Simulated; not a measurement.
**Vibrations of species on W(110)**

Aim: bond lengths and vibrational modes of species bound on W(110).

Main program and level: unnamed code; DFT PBE, scalar-relativistic, plane waves, PAW; PAW set soft_1.

## (1) The bulk crystal behind the slab

It takes space group Im-3m (No. 229, cubic). The conventional cell has a = 3.170 Å, b = 3.170 Å, c = 3.170 Å, α = 90.00°, β = 90.00°, γ = 90.00°. Nearest to W lie 8 W at 2.75 Å.

## (2) Relaxation of the host

The host crystal is relaxed at the same level, and its volume sets the scale of the cells that follow.

File input.yaml:

```yaml
crystal:
  lattice:
    - [-1.585, 1.585, 1.585]
    - [1.585, -1.585, 1.585]
    - [1.585, 1.585, -1.585]
  atoms:
    - { symbol: W, position: [0.0, 0.0, 0.0] }
kpoints:
  mp_grid: { grid: [22, 22, 22] }
hamiltonian:
  xc: pbe
  pseudopotentials: { kind: paw, paw: { folder: soft_1 } }
scf:
  occupations: { method: methfessel_paxton, width: 0.15 }
output:
  forces: true
  stress: true
  eigenvalues: true
relax:
  adjacent_minimum: "off"
  f_tol: 0.002
  max_steps: 60
  cell: { stress_tol: 0.02 }
```

Launch:

```sh
dft run input.yaml --threads 8 --pin off --max-ram 20480MiB --backend cpu --events-out ev --progress --plain --runs-dir out
```

Numbers of over 12 decimals in the logs are rounded to 6 here.

The program printed:

```text
The last accepted step is kept in <dir> (removed where the run ends without a failure and the disk answers)
Engine: dft, aarch64-unknown-linux-gnu
Pseudopotentials: kind: paw
Pseudopotential: W, paw, valence charge 14, recommended cutoff 420 eV (normal), soft_1/W.paw
Functional definition: PBE
  parameter kappa = 0.804
  parameter beta = 0.066725
  exchange = pbe_x(kappa = kappa, mu = beta*pi^2/3)
[...]
--- Relaxed structure (4 steps of the walk, 3 accepted, 1 SCFs on fresh bases) ---
  F+E_penalty+E_count = -10385.91896794 eV   max|allowed force component| = 0.000e0 eV/Å   (the final SCF, on the basis selected at the relaxed cell)
  cell:  # Å, volume = 16.1449 Å³
    - [-1.592179, 1.592179, 1.592179]
    - [1.592179, -1.592179, 1.592179]
    - [1.592179, 1.592179, -1.592179]
  atoms:
    - { symbol: W, position: [0.0, 0.0, 0.0] }
[key lines of the parts left out:]
SCF converged after 5 iterations
Free energy (F): -10385.918968 eV
Fermi energy:    21.956328 eV
P = ⅓ Tr σ = 0.0050 GPa (0.050 kbar)
```

Elapsed: 4.4 s, on 8 threads of Arm Neoverse N1, shared host; peak memory 0.36 GiB.

Relaxation path:

```
step  energy less that of the first step (eV)  largest force component (eV/Å)  pressure (GPa)  volume (Å³)
   1                                   0.0000                          0.0000            4.24        15.93
   2                                   0.0181                          0.0000          -10.45        16.75
   3                                  -0.0027                          0.0000           -0.24        16.16
   4                                  -0.0027                          0.0000            0.00        16.14
  5*                                  -0.0028                          0.0000            0.01        16.14
```

Relaxation steps marked * repeat the geometry before them on a plane-wave basis chosen anew for their cell, so energy and pressure can jump there. Relaxation step 2 was tried and not accepted.

```
conventional cell, symmetrised  before  after  change
                         a (Å)   3.170  3.184  +0.5 %
                         b (Å)   3.170  3.184  +0.5 %
                         c (Å)   3.170  3.184  +0.5 %
              volume (Å³/atom)   15.93  16.14  +1.4 %
```

Final coordinates:

```xyz
1
Lattice="-1.5922 1.5922 1.5922 1.5922 -1.5922 1.5922 1.5922 1.5922 -1.5922" Properties=species:S:1:pos:R:3 pbc="T T T"
W     0.0000    0.0000    0.0000
```

This step gave:

```yaml
pressure: 0.005022 GPa
volume_per_atom: 16.14 Å³
gap_on_the_k_mesh: 0 eV
```

The forces vanish by symmetry.

The cell grew by 1.4 % in volume.

## (3) Relaxation in the fixed cell: N at the threefold hollow site, 1 monolayer

The slab carries N at the threefold hollow site, 1 monolayer. Its plane takes the lattice constant of the bulk relaxed at this level. The lowest layers are held, and the other atoms relax. The program lengthens the typed cell of 23.2 Å along the normal to 40.0 Å, as its cut-off of the electrostatics needs, and moves no atom.

System of this step: N at the threefold hollow site, 1 monolayer on W(110). The cell holds 5 atoms: 4 W and 1 N. Cell: a = 3.184 Å, b = 2.758 Å, c = 39.991 Å, α = 90.0°, β = 90.0°, γ = 54.7°. It derives from W. Vacuum lies along c.

File input.yaml:

```yaml
crystal:
  lattice:
    - [3.1843584701, 0.0, 0.0]
    - [1.5921792351, 2.2516829784, 0.0]
    - [0.0, 0.0, 23.1635960934]
  atoms:
    - { symbol: W, position: [0.5, 0.0, 0.32525] }
    - { symbol: W, position: [0.0, 0.0, 0.422458] }
    - { symbol: W, position: [0.5, 0.0, 0.519666] }
    - { symbol: W, position: [0.0, 0.0, 0.616874] }
    - { symbol: "N", position: [0.375, 0.25, 0.67475] }
  periodic: [true, true, false]
kpoints:
  mp_grid: { grid: [12, 12, 1] }
hamiltonian:
  xc: pbe
  pseudopotentials: { kind: paw, paw: { folder: soft_1 } }
scf:
  occupations: { method: methfessel_paxton, width: 0.15 }
output:
  forces: true
  eigenvalues: true
relax:
  adjacent_minimum: "off"
  f_tol: 0.003
  max_steps: 120
  constraints: [{ sites: [0, 1] }]
```

The program printed:

```text
Warning: crystal.periodic: the lattice vector that does not repeat stood 0.000° off the slab's normal, 23.164 Å along it as the deck builds it. The run solves the slab on a vector along the normal, 39.991 Å long, with every atom where it was (on the deck's vector they left 15.07 Å outside them, and the widest stretch free of ions among them is 2.25 Å). A fractional position that the run reports is one of the run's ce [...]
[...]
crystal.periodic: the lattice vector that does not repeat stood 0.000° off the slab's normal, 23.164 Å along it as the deck builds it. The run solves the slab on a vector along the normal, 39.991 Å long, with every atom where it was (on the deck's vector they left 15.07 Å outside them, and the widest stretch free of ions among them is 2.25 Å). A fractional position that the run reports is one of the run's cell, which [...]
[...]
Crystal: 5 atoms, lattice volume = 286.745 Å³
Basis set: ecut = 420 eV, 5687 PW (Γ), exchange–correlation on 48×40×540 points (8 copies of the dense FFT grid, shifted against one another)
Bands: 37, of which v1, the nominal top of the filled ones, is band 31 counted from 1 (30 counted from 0)
Symmetry: 2 space group operations
[...]
k-points: 43 of 144 (time reversal used)
[...]
SCF iter   1: F=—  HF=-41927.888104 eV  |F-HF|=—  |Δ(HF+E_count)|=         —  Δρ=5.60e-2  dr2=7.03e1  ethr=3.10e-3  ⟨swp⟩=11.9  Hψ=11282  notcnv=0
[...]
SCF iter  12: F=-41924.953719 eV  HF=-41924.953719 eV  |F-HF|=3.09e-8  |Δ(HF+E_count)|=   1.17e-7  S|Δr|=    0.00e0  Δρ=2.74e-6  dr2=3.84e-8  ethr=3.69e-10  ⟨swp⟩=19.2  Hψ=13318  notcnv=0
SCF 1 converged in 12 iterations: F = -41924.953719 eV  dr2 = 3.84e-8
[...]
relax step   1: F+E_penalty+E_count = -41924.95371931 eV  Δ(F+E_penalty+E_count) = +0.000e0 eV  max|allowed force component| = 4.532e0 eV/Å  Δτ_max = 0.0000 Å  (12 SCF iters, dr2 threshold 2.25e-7 eV, accepted)
[...]
SCF iter   6: F=-41925.645324 eV  HF=-41925.645312 eV  |F-HF|=1.19e-5  |Δ(HF+E_count)|=   8.02e-5  S|Δr|=    0.00e0  Δρ=7.04e-5  dr2=1.22e-5  ethr=1.64e-7  ⟨swp⟩=17.4  Hψ=12204  notcnv=0
SCF 2 converged in 6 iterations: F = -41925.645324 eV  dr2 = 1.22e-5
relax step   2: F+E_penalty+E_count = -41925.64532377 eV  Δ(F+E_penalty+E_count) = -6.916e-1 eV  max|allowed force component| = 3.855e-1 eV/Å  Δτ_max = 0.1912 Å  (6 SCF iters, dr2 threshold 1.00e-4 eV, accepted)
[...]
SCF iter   1: F=—  HF=-41925.641888 eV  |F-HF|=—  |Δ(HF+E_count)|=         —  Δρ=8.51e-3  dr2=5.84e-1  ethr=9.03e-4  ⟨swp⟩=2.5  Hψ=8041  notcnv=0  defer=50
eigensolver tolerance schedule calibrated: the retry pair's looser diagonalisation under-reported the residual by θ = 0.06 (0.11/decade); ethr = c·dr2/N_el runs at the constant in force after the calibration composes with the one it found (an armed cap, an earlier calibration), c = 8.7e-2
[...]
SCF iter   2: F=—  HF=-41925.615155 eV  |F-HF|=—  |Δ(HF+E_count)|=   2.67e-2  S|Δr|=    0.00e0  Δρ=4.24e-3  dr2=4.42e-1  ethr=8.35e-4  ⟨swp⟩=3.7  Hψ=3307  notcnv=0  defer=50
[...]
SCF iter   8: F=-41925.595912 eV  HF=-41925.595912 eV  |F-HF|=2.08e-7  |Δ(HF+E_count)|=   2.44e-6  S|Δr|=    0.00e0  Δρ=4.79e-6  dr2=1.70e-7  ethr=1.38e-9  ⟨swp⟩=4.9  Hψ=7177  notcnv=0
SCF 3 converged in 8 iterations: F = -41925.595912 eV  dr2 = 1.70e-7
relax step   3: F+E_penalty+E_count = -41925.59591232 eV  Δ(F+E_penalty+E_count) = +4.941e-2 eV  max|allowed force component| = 1.097e0 eV/Å  Δτ_max = 0.1671 Å  (8 SCF iters, dr2 threshold 9.29e-6 eV, rejected (line search))
[...]
relax step   4: F+E_penalty+E_count = -41925.65452421 eV  Δ(F+E_penalty+E_count) = -9.200e-3 eV  max|allowed force component| = 8.662e-2 eV/Å  Δτ_max = 0.0583 Å  (9 SCF iters, dr2 threshold 1.00e-7 eV, accepted)
[...]
relax step   5: F+E_penalty+E_count = -41925.65458038 eV  Δ(F+E_penalty+E_count) = -5.617e-5 eV  max|allowed force component| = 7.408e-2 eV/Å  Δτ_max = 0.0205 Å  (5 SCF iters, dr2 threshold 4.69e-7 eV, accepted)
[...]
relax step   6: F+E_penalty+E_count = -41925.65540898 eV  Δ(F+E_penalty+E_count) = -8.286e-4 eV  max|allowed force component| = 3.114e-3 eV/Å  Δτ_max = 0.0141 Å  (6 SCF iters, dr2 threshold 3.43e-7 eV, accepted)
[...]
relax step   7: F+E_penalty+E_count = -41925.65540904 eV  Δ(F+E_penalty+E_count) = -5.584e-8 eV  max|allowed force component| = 3.233e-3 eV/Å  Δτ_max = 0.0000 Å  (3 SCF iters, accepted)
SCF iter   1: F=—  HF=-41925.655357 eV  |F-HF|=—  |Δ(HF+E_count)|=         —  Δρ=3.17e-5  dr2=2.98e-6  ethr=5.51e-8  ⟨swp⟩=2.8  Hψ=3152  notcnv=0
[...]
SCF iter   5: F=-41925.655410 eV  HF=-41925.655410 eV  |F-HF|=1.40e-8  |Δ(HF+E_count)|=   2.65e-8  S|Δr|=    0.00e0  Δρ=4.56e-7  dr2=2.43e-9  ethr=1.48e-11  ⟨swp⟩=10.7  Hψ=8538  notcnv=0
SCF 8 converged in 5 iterations: F = -41925.655410 eV  dr2 = 2.43e-9
relax step   8: F+E_penalty+E_count = -41925.65540968 eV  Δ(F+E_penalty+E_count) = -6.370e-7 eV  max|allowed force component| = 2.046e-4 eV/Å  Δτ_max = 0.0006 Å  (5 SCF iters, accepted)
SCF converged after 5 iterations
[...]
Free energy (F): -41925.655410 eV
[...]
Internal energy: -41925.659452 eV  (E = F + TS)
E sigma→0 (E₀):  -41925.656420 eV
Entropy (-TS):   0.004043 eV (0.809 meV/atom)
Fermi energy:    -5.663546 eV
[...]
--- Forces (eV/Å), atoms counted from 1 ---
  atom   1  W     -0.00000000    -0.00019194     0.70393264
  atom   2  W      0.00000000     0.00009410    -0.70412151
  atom   3  W      0.00000000     0.00012385     0.00020456
  atom   4  W      0.00000000     0.00012112    -0.00015135
  atom   5  N     -0.00000000    -0.00014679     0.00013772
  max |Σ_I F_I| component: 2.05e-6 eV/Å
--- Band table (eV; the first three rows and the last of 43) ---
  k-point 0: bands = [... 27 lower, -6.9738, -6.8369, -6.6925, -5.7704, -5.4749, -4.5758, -3.8318, -3.7568, ... 2 higher]
  k-point 1: bands = [... 27 lower, -6.9751, -6.8024, -6.6289, -6.0424, -5.8511, -4.9170, -4.4982, -4.1668, ... 2 higher]
  k-point 2: bands = [... 27 lower, -6.8914, -6.8606, -6.7185, -5.9583, -5.8945, -5.6341, -5.2339, -5.0854, ... 2 higher]
  k-point 42: bands = [... 27 lower, -7.3914, -7.1824, -6.6603, -6.4476, -5.4597, -4.4233, -3.9840, -3.5401, ... 2 higher]
--- Relaxed structure (8 steps of the walk, 7 accepted, 0 SCFs on fresh bases) ---
  F+E_penalty+E_count = -41925.65540968 eV   max|allowed force component| = 2.046e-4 eV/Å
  cell:  # Å, volume = 286.7446 Å³
    - [3.1843584701, -3.535522752937457e-11, 0.0]
    - [1.592179235075, 2.251683, 0.0]
    - [0.0, 0.0, 39.991354]
  atoms:
    - { symbol: W, position: [0.500000, 0, 0.188390] }
    - { symbol: W, position: [0.0, 0.0, 0.244694] }
    - { symbol: W, position: [0.502060, -0.00411987, 0.301036] }
    - { symbol: W, position: [0.011546, -0.023093, 0.358889] }
    - { symbol: N, position: [0.389553, 0.220893, 0.385026] }
```

It took 91 s on 8 threads; peak memory 0.97 GiB.

This run has no spin polarisation although its electron count is odd.

Step by step:

```
step  energy less that of the first step (eV)  largest force component (eV/Å)
   1                                   0.0000                          4.5320
   2                                  -0.6916                          0.3855
   3                                  -0.6422                          1.0968
   4                                  -0.7008                          0.0866
   5                                  -0.7009                          0.0741
   6                                  -0.7017                          0.0031
   7                                  -0.7017                          0.0032
   8                                  -0.7017                          0.0002
```

Relaxation step 3 was tried and not accepted.

The run keeps the 2 symmetry operations that it works with, so distortions that break them were not tested.

The atoms that moved most (Å):

```
atom     dx      dy      dz  length
  N5  0.000  -0.066  -0.232   0.241
  W4  0.000  -0.052   0.063   0.082
  W3  0.000  -0.009   0.001   0.009
```

Final coordinates:

```
W N
1.0
     3.18436    0.00000    0.00000
     1.59218    2.25168    0.00000
     0.00000    0.00000   39.99135
W N
4 1
Direct
  0.50000 0.00000 0.18839
  0.00000 0.00000 0.24469
  0.50206 0.99588 0.30104
  0.01155 0.97691 0.35889
  0.38955 0.22089 0.38503
```

The largest force component left on a free atom is 0.20 meV/Å.

## (4) Modes of the chosen sites: N at the threefold hollow site, 1 monolayer

Only 2 sites are displaced (1 W and 1 N), with their periodic images, and all others stay at rest. This gives the modes that are localised on these sites for less work than the whole matrix.

input.yaml, the sections that differ from step 3:

```yaml
crystal:
  lattice:
    - [3.1843584701, 0.0, 0.0]
    - [1.5921792351, 2.2516829784, 0.0]
    - [0.0, 0.0, 39.9913536693]
  atoms:
    - { symbol: W, position: [0.5, 0.0, 0.1883897127] }
    - { symbol: W, position: [0.0, 0.0, 0.2446940546] }
    - { symbol: W, position: [0.5020599337, -0.0041198675, 0.3010355535] }
    - { symbol: W, position: [0.0115463798, -0.0230927596, 0.3588885895] }
    - { symbol: "N", position: [0.389553491, 0.2208930179, 0.3850257506] }
  periodic: [true, true, false]
output:
  eigenvalues: true
phonons:
  method: fd
  supercell: [1, 1, 1]
  displaced_sites: [3, 4]
  rigid_motions: translations
# kpoints, hamiltonian, scf: as in step 3
# relax: removed
```

The program printed:

```text
[...]
Crystal: 5 atoms, lattice volume = 286.745 Å³
Basis set: ecut = 420 eV, 5687 PW (Γ), exchange–correlation on 48×40×540 points (8 copies of the dense FFT grid, shifted against one another)
Bands: 37, of which v1, the nominal top of the filled ones, is band 31 counted from 1 (30 counted from 0)
Symmetry: 2 space group operations
k-points: 43 of 144 (time reversal used)
[...]
SCF iter   1: F=—  HF=-41928.813416 eV  |F-HF|=—  |Δ(HF+E_count)|=         —  Δρ=5.83e-2  dr2=5.14e1  ethr=3.10e-3  ⟨swp⟩=12.3  Hψ=11390  notcnv=0
[...]
SCF iter  14: F=-41925.655410 eV  HF=-41925.655410 eV  |F-HF|=1.46e-10  |Δ(HF+E_count)|=   2.29e-9  S|Δr|=    0.00e0  Δρ=3.96e-8  dr2=4.45e-12  ethr=1.00e-12  ⟨swp⟩=20.6  Hψ=11547  notcnv=0
SCF 1 converged in 14 iterations: F = -41925.655410 eV  dr2 = 4.45e-12
[...]
SCF iter   8: F=-41925.655373 eV  HF=-41925.655373 eV  |F-HF|=2.91e-10  |Δ(HF+E_count)|=  6.84e-10  S|Δr|=    0.00e0  Δρ=2.81e-8  dr2=2.00e-12  ethr=1.00e-12  ⟨swp⟩=11.5  Hψ=11324  notcnv=0
SCF 2 converged in 8 iterations: F = -41925.655373 eV  dr2 = 2.00e-12
[...]
SCF iter   5: F=-41925.655372 eV  HF=-41925.655372 eV  |F-HF|=2.91e-11  |Δ(HF+E_count)|=  2.33e-10  S|Δr|=    0.00e0  Δρ=1.06e-8  dr2=5.19e-13  ethr=1.00e-12  ⟨swp⟩=9.1  Hψ=9068  notcnv=0
SCF 3 converged in 5 iterations: F = -41925.655372 eV  dr2 = 5.19e-13
Symmetry: 1 space group operations
k-points: 74 of 144 (time reversal used)
[...]
SCF iter   9: F=-41925.655361 eV  HF=-41925.655361 eV  |F-HF|=1.16e-10  |Δ(HF+E_count)|=   3.12e-9  S|Δr|=    0.00e0  Δρ=1.83e-8  dr2=1.73e-12  ethr=1.00e-12  ⟨swp⟩=11.6  Hψ=19889  notcnv=0
SCF 4 converged in 9 iterations: F = -41925.655361 eV  dr2 = 1.73e-12
[...]
SCF iter   6: F=-41925.655361 eV  HF=-41925.655361 eV  |F-HF|=9.46e-11  |Δ(HF+E_count)|=  5.82e-11  S|Δr|=    0.00e0  Δρ=8.81e-9  dr2=6.20e-13  ethr=1.00e-12  ⟨swp⟩=11.1  Hψ=19064  notcnv=0
SCF 5 converged in 6 iterations: F = -41925.655361 eV  dr2 = 6.20e-13
[...]
SCF iter   8: F=-41925.655378 eV  HF=-41925.655378 eV  |F-HF|=3.35e-10  |Δ(HF+E_count)|=   2.74e-9  S|Δr|=    0.00e0  Δρ=2.55e-8  dr2=4.03e-12  ethr=1.00e-12  ⟨swp⟩=10.9  Hψ=12402  notcnv=0
SCF 6 converged in 8 iterations: F = -41925.655378 eV  dr2 = 4.03e-12
[...]
SCF iter   6: F=-41925.655379 eV  HF=-41925.655379 eV  |F-HF|=3.64e-10  |Δ(HF+E_count)|=  1.75e-10  S|Δr|=    0.00e0  Δρ=2.73e-8  dr2=3.77e-12  ethr=1.00e-12  ⟨swp⟩=11.2  Hψ=10799  notcnv=0
SCF 7 converged in 6 iterations: F = -41925.655379 eV  dr2 = 3.77e-12
[...]
SCF iter   8: F=-41925.655369 eV  HF=-41925.655369 eV  |F-HF|=9.46e-11  |Δ(HF+E_count)|=   2.76e-9  S|Δr|=    0.00e0  Δρ=2.54e-8  dr2=2.82e-12  ethr=1.00e-12  ⟨swp⟩=11.7  Hψ=20233  notcnv=0
SCF 8 converged in 8 iterations: F = -41925.655369 eV  dr2 = 2.82e-12
[...]
SCF iter   6: F=-41925.655368 eV  HF=-41925.655368 eV  |F-HF|=5.82e-11  |Δ(HF+E_count)|=  2.40e-10  S|Δr|=    0.00e0  Δρ=1.55e-8  dr2=1.66e-12  ethr=1.00e-12  ⟨swp⟩=11.6  Hψ=19944  notcnv=0
SCF 9 converged in 6 iterations: F = -41925.655368 eV  dr2 = 1.66e-12
SCF converged after 14 iterations
[...]
Free energy (F): -41925.655410 eV
[...]
Internal energy: -41925.659452 eV  (E = F + TS)
E sigma→0 (E₀):  -41925.656420 eV
Entropy (-TS):   0.004043 eV (0.809 meV/atom)
Fermi energy:    -5.663555 eV
[...]
--- Forces (eV/Å), atoms counted from 1 ---
  atom   1  W     -0.00000000    -0.00019193     0.70392727
  atom   2  W      0.00000000     0.00009371    -0.70408868
  atom   3  W      0.00000000     0.00012447     0.00017344
  atom   4  W      0.00000000     0.00012377    -0.00014832
  atom   5  N     -0.00000000    -0.00014976     0.00013528
  max |Σ_I F_I| component: 9.99e-7 eV/Å
--- Band table (eV; the first three rows and the last of 43) ---
  k-point 0: bands = [... 27 lower, -6.9738, -6.8369, -6.6925, -5.7705, -5.4749, -4.5758, -3.8318, -3.7568, ... 2 higher]
  k-point 1: bands = [... 27 lower, -6.9751, -6.8024, -6.6289, -6.0424, -5.8511, -4.9170, -4.4982, -4.1668, ... 2 higher]
  k-point 2: bands = [... 27 lower, -6.8914, -6.8606, -6.7185, -5.9583, -5.8945, -5.6341, -5.2339, -5.0854, ... 2 higher]
  k-point 42: bands = [... 27 lower, -7.3914, -7.1824, -6.6603, -6.4476, -5.4597, -4.4233, -3.9840, -3.5401, ... 2 higher]
--- Phonons: 8 displaced members + reference (amplitude 0.0025 Å, Σ member SCF iterations 56) ---
  symmetry images taken by strict's conditions (phonons.symmetry_images: auto; settled by no image being taken that strict refuses)
  force constants formed among 2 of 5 sites (W 3, N 4); the other 3 at rest. The modes move the named sites alone.
  the frequencies, the zero-point energy and the sums are of the block with the acoustic sum rule laid on its rows. Row sums over every site: 2.2e-4 eV/Å² at the most
  transpose residual: 2.5e-4 eV/Å²
  largest component of a force at the reference: 1.5e-4 eV/Å on a named site, 7.0e-1 eV/Å on a site at rest
  frequencies among the named sites at Γ of the cell (cm⁻¹): 45.38 56.51 110.25 404.42 438.52 627.21
  unstable modes among the named sites: 0
  frequencies as built, with no sum rule (cm⁻¹): 45.38 56.51 110.25 404.42 438.52 627.21
  zero-point energy: 0.104289 eV/cell   skipped modes (ω ≤ 0): 0
  not written: the harmonic force-constant file, the file of eigenvectors (these modes' are written with the force constants), the density of states and the dispersion, which are of every site
```

It took 2.1 min on 8 threads; peak memory 1.2 GiB.

The other atoms of the cell are at rest; shares are of the kinetic energy, a minus sign marks an imaginary mode, and where like sites share a mode the one named is one choice of several. Modes of the displaced sites:

```
mode  frequency (cm⁻¹)  share of W (%)  share of N (%)  site with the largest share  its share (%)
   1              45.4              93               7                           W4             93
   2              56.5              96               4                           W4             96
   3             110.2              94               6                           W4             94
   4             404.4               4              96                           N5             96
   5             438.5               7              93                           N5             93
   6             627.2               7              93                           N5             93
```

The same force constants with another mass on the added atoms, against the natural mean mass; listed are the real modes with at least half of their motion on these atoms, followed through small steps of mass, less those that pass through avoided crossings, where the squared overlap of new and old mass-weighted patterns is under 0.8. Modes after a change of mass:

```
substitution  mode  frequency (cm⁻¹)  after (cm⁻¹)  ratio
         15N     4             404.4         391.4  1.033
         15N     5             438.5         424.8  1.032
         15N     6             627.2         607.6  1.032
```

The highest mode of the block lies at 627.2 cm⁻¹; the acoustic sum rule moved it by 0.0 cm⁻¹.

[end of part 1 of 2]

[Logs are printed without paths, hosts, clocks, repeated set-up lines and the standing remarks that a program may print on its own settings, such as how far it seeks lower states.]

[Hosts, paths, dates, database ids (printed as entryN), source tags and the programs' standing remarks are cut or masked in the printed files.]
